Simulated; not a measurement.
Records of electronic-structure calculations.

### 1T-IrSe2 bilayer (AA) in a perpendicular field

The cell holds 6 atoms: 4 Se and 2 Ir. Its edges and angles: a = 3.667 Å, b = 3.667 Å, c = 25.606 Å, α = 90.0°, β = 90.0°, γ = 120.0°. Regions: layer 1: 1T-IrSe2, 3 atoms (2 Se and 1 Ir); layer 2: 1T-IrSe2, 3 atoms (2 Se and 1 Ir). Vacuum lies along c.

| Item | Value |
| --- | --- |
| method | plane-wave DFT, PBE-D3(BJ), built-in PAW (and 1 further level or step) |
| program | unnamed code |
| settings of one run | cutoff 420 eV, 18×18×1 k-mesh, smearing width 0.05 eV, 2 layers, stack 1T-IrSe2 bilayer (AA) |
| cost | 9 runs, 8.4 min in all on 4 threads of Arm Neoverse V2, shared host (the runs of this entry) |
| notes | The program’s warnings: xc potential rough in thin density. The first relaxation ran with spin and lost its moment, and the later runs have none; other magnetic states were not tried. Spin-orbit coupling is left out, which matters for the bands of elements this heavy. |
| gap without field | none |
| work function, upper face | 5.24 eV |
| equivalent conductor thickness, atoms held | 9.97 Å |

The induced dipole equals that of a perfect conductor 9.97 Å thick, while the outer atoms lie 7.61 Å apart. There is no gap over 0.03 eV, with or without the field.

[Hosts, paths, dates, database ids (printed as entryN), source tags and the programs' standing remarks are cut or masked in the printed files.]

[Maps of the electrostatic potential energy from the program leave out the sawtooth potential of an applied field or a dipole correction, so their vacuum need not be flat; planar profiles and work functions include it.]
